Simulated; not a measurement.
Records of electronic-structure calculations.

```xyz
8
Lattice="3.744 0.000 0.000 -1.872 3.242 0.000 0.000 0.000 31.328" Properties=species:S:1:pos:R:3 subject="In2Se2 bilayer (AB) in a perpendicular field" method="plane-wave DFT, RPBE-D3(BJ), built-in PAW (and 10 further levels or steps)" program="unnamed code" settings_of_one_run="cutoff 420 eV, 12×12×1 k-mesh, smearing width 0.05 eV, 2 layers, stack In2Se2 bilayer (AB)" cost="19 runs, 8.5 min in all on 8 threads of Arm Neoverse V2, shared host (the runs of this entry)" notes="The program’s warnings: xc potential rough in thin density. Across the functionals the thickness runs from 14.45 to 14.73 Å; those runs use a coarser k-mesh, so they are to be compared with each other. Semilocal functionals give gaps that are too small, and excitons are not included. Spin-orbit coupling is left out, which matters for the bands of elements this heavy. RPBE with D3(BJ) overbinds, and the relaxed cell is some per cent too small." gap_without_field="1.52 eV" ionisation_energy_upper_face="5.38 eV" electron_affinity_upper_face="3.86 eV" step_between_the_vacuum_levels="-0.0648 eV" equivalent_conductor_thickness_atoms_held="14.7 Å" equivalent_conductor_thickness_atoms_relaxed="14.8 Å" equivalent_conductor_thickness_lda="14.7 Å" equivalent_conductor_thickness_pbe="14.7 Å" equivalent_conductor_thickness_r2scan="14.5 Å" equivalent_conductor_thickness_hse06="14.4 Å"
Se    0.000    2.162    9.000
In    0.000    0.000   10.407
In    0.000    0.000   13.108
Se    0.000    2.162   14.511
Se    1.872    1.081   16.811
In    0.000    2.162   18.220
In    0.000    2.162   20.921
Se    1.872    1.081   22.328
```

[Logs are printed without paths, hosts, clocks, repeated set-up lines and the standing remarks that a program may print on its own settings, such as how far it seeks lower states.]

[Hosts, paths, dates, database ids (printed as entryN), source tags and the programs' standing remarks are cut or masked in the printed files.]

[Maps of the electrostatic potential energy from the program leave out the sawtooth potential of an applied field or a dipole correction, so their vacuum need not be flat; planar profiles and work functions include it.]
